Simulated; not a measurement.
**Simulated STM of Fe(100)-c(2x2)-Pb surface alloy**

What would an STM show on Fe(100)-c(2x2)-Pb surface alloy at several biases?

Calculated with an electronic-structure code; plane-wave DFT, PBE, built-in PAW, in the first sound run; inputs show where later runs differ.

## Step 1: The structure

The cell holds 10 atoms: 9 Fe and 1 Pb. Its edges and angles: a = 4.059 Å, b = 4.059 Å, c = 23.264 Å, α = 90.0°, β = 90.0°, γ = 90.0°. Vacuum lies along c.

## Step 2: Relaxing the slab

The structure is relaxed first, because levels and dipoles at a surface follow the positions of the outer atoms.

Contents of input.yaml:

```yaml
crystal:
  lattice:
    - [4.058792924, 0.0, 0.0]
    - [0.0, 4.058792924, 0.0]
    - [0.0, 0.0, 23.264]
  atoms:
    - { symbol: Fe, position: [0.0, 0.0, 0.3653713893], spin: 2.5 }
    - { symbol: Fe, position: [0.5, 0.5, 0.3653713893], spin: 2.5 }
    - { symbol: Fe, position: [0.0, 0.5, 0.4270546768], spin: 2.5 }
    - { symbol: Fe, position: [0.5, 0.0, 0.4270546768], spin: 2.5 }
    - { symbol: Fe, position: [0.0, 0.0, 0.4887379642], spin: 2.5 }
    - { symbol: Fe, position: [0.5, 0.5, 0.4887379642], spin: 2.5 }
    - { symbol: Fe, position: [0.0, 0.5, 0.5504212517], spin: 2.5 }
    - { symbol: Fe, position: [0.5, 0.0, 0.5504212517], spin: 2.5 }
    - { symbol: Fe, position: [0.0, 0.0, 0.6121045392], spin: 2.5 }
    - { symbol: Pb, position: [0.5, 0.5, 0.6346286107] }
magnetization:
  spin_polarized: true
kpoints:
  mp_grid: { grid: [7, 7, 1] }
hamiltonian:
  xc: pbe
scf:
  occupations: { method: fermi_dirac, width: 0.1 }
  convergence: { dr2_threshold: 1.0e-08 }
efield:
  axis: 3
  dipole_correction: true
  ramp_position: 0.97
  ramp_width: 0.06
relax:
  f_tol: 0.015
  max_steps: 90
  constraints: [{ sites: [0, 1, 2, 3] }]
output:
  write_potential: true
  write_density: true
  volumetric_format: npy
```

Run with:

```bash
$ dft run input.yaml --threads 4 --pin off --max-ram 6144MiB --backend cpu --events-out ev --progress --plain --runs-dir out
```

Then come: band densities for the images; the same run with other settings; varying the input: kpoints.mp_grid.shift = [0.5, 0.5, 0.0]. Settings of the main run: cutoff 420 eV, 16×16×1 k-mesh, Fermi-Dirac occupations, smearing width 0.05 eV, collinear spin, surface Fe(100)-c(2x2)-Pb surface alloy, biases (-0.05, -0.4, -1.2, 0.05, 0.4, 1.2) V, heights (3, 4.5) Å, PAW set soft 2, starting moments 2.5 2.5 2.5 2.5 2.5 2.5 2.5 2.5 2.5 0 μB.

Q: Predict the filled states, sample bias -0.05 V, setpoint the mean density at 4.5 Å; and filled states, sample bias -1.2 V, setpoint the mean density at 3 Å.

The bright spots lie over Pb in the filled states and over Pb in the empty states, with corrugations from 0.057 to 0.63 Å. Between 3 and 5 Å the density falls as exp(−2κz) with κ from 1.01 to 1.13 Å⁻¹, so the current drops by a factor of 7.6 to 9.5 per ångström. A spin-polarised tip changes the corrugation; over all biases run the largest change is from 0.29 to 0.33 Å.

```
work function                                                          : 4.00 eV
filled states, sample bias -0.05 V, setpoint the mean density at 3 Å   : corrugation 0.22 Å, highest over Pb
filled states, sample bias -0.05 V, setpoint the mean density at 4.5 Å : corrugation 0.057 Å, highest over Pb
filled states, sample bias -0.4 V, setpoint the mean density at 3 Å    : corrugation 0.45 Å, highest over Pb
filled states, sample bias -0.4 V, setpoint the mean density at 4.5 Å  : corrugation 0.18 Å, highest over Pb
filled states, sample bias -1.2 V, setpoint the mean density at 3 Å    : corrugation 0.63 Å, highest over Pb
filled states, sample bias -1.2 V, setpoint the mean density at 4.5 Å  : corrugation 0.27 Å, highest over Pb
empty states, sample bias +0.05 V, setpoint the mean density at 4.5 Å  : corrugation 0.25 Å, highest over Pb
empty states, sample bias +0.4 V, setpoint the mean density at 3 Å     : corrugation 0.48 Å, highest over Pb
empty states, sample bias +0.4 V, setpoint the mean density at 4.5 Å   : corrugation 0.21 Å, highest over Pb
empty states, sample bias +1.2 V, setpoint the mean density at 3 Å     : corrugation 0.29 Å, highest over Pb
empty states, sample bias +1.2 V, setpoint the mean density at 4.5 Å   : corrugation 0.13 Å, highest over Pb
```

Windows of 0.1 eV or less hold few states of the mesh, so their images are sensitive to sampling. The Tersoff-Hamann model takes an s-wave tip and leaves out forces between tip and sample. The in-plane cell was held at the value typed in, not relaxed. The magnetic order is the one reached from the typed start; other orders were not compared. Spin-orbit coupling is left out, which matters for the bands of elements this heavy.

Wall times in the study that this comes from, which may hold more runs than are used here (PBE, spin-polarised, Fe9Pb, 10 atoms, cutoff 420 eV), all on 4 threads of AMD EPYC 9R45 (Zen 5), shared host:

| run | k-mesh | wall time |
| --- | --- | --- |
| relaxation of atoms | 7×7×1 | 41 s |
| SCF and DOS | 16×16×1 | 1.7 min |
| SCF (altered settings) | 4×4×1 | 14 s |
| SCF (altered settings) | 16×16×1 | 80 s |

[Logs are printed without paths, hosts, clocks, repeated set-up lines and the standing remarks that a program may print on its own settings, such as how far it seeks lower states.]

[Hosts, paths, dates, database ids (printed as entryN), source tags and the programs' standing remarks are cut or masked in the printed files.]
